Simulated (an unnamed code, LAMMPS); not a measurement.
## Finding the fault: water on Al(110) at 330 K (162 atoms)

Program: the unnamed code. The cell: 48 Al, 38 O and 76 H.

Input file input.yaml:

```yaml
crystal:
  lattice:
    - [12.15, 0.0, 0.0]
    - [0.0, 11.45513, 0.0]
    - [0.0, 0.0, 15.08778]
  atoms:
    - { symbol: Al, position: [0.16667, 0.125, 0.0] }
    - { symbol: Al, position: [0.5, 0.125, 0.0] }
    - { symbol: Al, position: [0.83333, 0.125, 0.0] }
    - { symbol: Al, position: [0.16667, 0.375, 0.0] }
    - { symbol: Al, position: [0.5, 0.375, 0.0] }
    - { symbol: Al, position: [0.83333, 0.375, 0.0] }
    - { symbol: Al, position: [0.16667, 0.625, 0.0] }
    - { symbol: Al, position: [0.5, 0.625, 0.0] }
    - { symbol: Al, position: [0.83333, 0.625, 0.0] }
    - { symbol: Al, position: [0.16667, 0.875, 0.0] }
    - { symbol: Al, position: [0.5, 0.875, 0.0] }
    - { symbol: Al, position: [0.83333, 0.875, 0.0] }
    - { symbol: Al, position: [0.0, 0.0, 0.0949] }
    - { symbol: Al, position: [0.33333, 0.0, 0.0949] }
    - { symbol: Al, position: [0.66667, 0.0, 0.0949] }
    - { symbol: Al, position: [0.0, 0.25, 0.0949] }
    - { symbol: Al, position: [0.33333, 0.25, 0.0949] }
    - { symbol: Al, position: [0.66667, 0.25, 0.0949] }
    [... 138 atom lines left out ...]
    - { symbol: O, position: [0.41564, 0.51746, 0.83431] }
    - { symbol: H, position: [0.38066, 0.58793, 0.86147] }
    - { symbol: H, position: [0.4968, 0.51946, 0.8452] }
    - { symbol: O, position: [0.83924, 0.34417, 0.42453] }
    - { symbol: H, position: [0.91985, 0.36004, 0.43038] }
    - { symbol: H, position: [0.82745, 0.25923, 0.4125] }
kpoints:
  mp_grid: { grid: [1, 1, 1] }
hamiltonian:
  xc: pbe96
  dispersion: d3bj
scf:
  occupations: { method: fermi_dirac, width: 0.05 }
  max_iter: 100
output:
  forces: true
```

Run with:

```
$ dft run input.yaml --threads 4 --pin off --max-ram 8192MiB --backend cpu --events-out ev --progress --plain --runs-dir out
```

Output:

```text
Error: YAML parse error: error: line 172 column 7: hamiltonian.xc: unknown variant `pbe96`, expected one of `lda`, `lda-pw`, `pw92`, `pbe`, `pbesol`, `rpbe`, `revpbe`, `blyp`, `pbe0`, `revpbe0`, `b3lyp`, `b3lyp5`, `hse06`, `wpbeh`, `hiss`, `lc_wpbe`, `cam_b3lyp`, `hf`, `r2scan`, `r2scanh`, `r2scan0`, `r2scan50`
   --> <input>:172:7
    |
170 |   mp_grid: { grid: [1, 1, 1] }
171 | hamiltonian:
172 |   xc: pbe96
    |       ^ hamiltonian.xc: unknown variant `pbe96`, expected one of `lda`, `lda-pw`, `pw92`, `pbe`, `pbesol`, `rpbe`, `revpbe`, `blyp`, `pbe0`, `revpbe0`, `b3lyp`, `b3lyp5`, `hse06`, `wpbeh`, `hiss`, `lc_wpbe`, `cam_b3lyp`, `hf`, `r2scan`, `r2scanh`, `r2scan0`, `r2scan50`
173 |   dispersion: d3bj
174 | scf:
    |
```

Wall time 0.03 s (4 threads of Intel Xeon Platinum 8488C (Sapphire Rapids), shared host); peak memory 0.029 GiB.

Q: Name the fault and the fix.

An unknown functional: hamiltonian.xc = "pbe96".

The fix is to type the functional by a name that the program lists.

The program refused it before any cycle.

[Logs are printed without paths, hosts, clocks, repeated set-up lines and the standing remarks that a program may print on its own settings, such as how far it seeks lower states.]

[Hosts, paths, dates, database ids (printed as entryN), source tags and the programs' standing remarks are cut or masked in the printed files.]
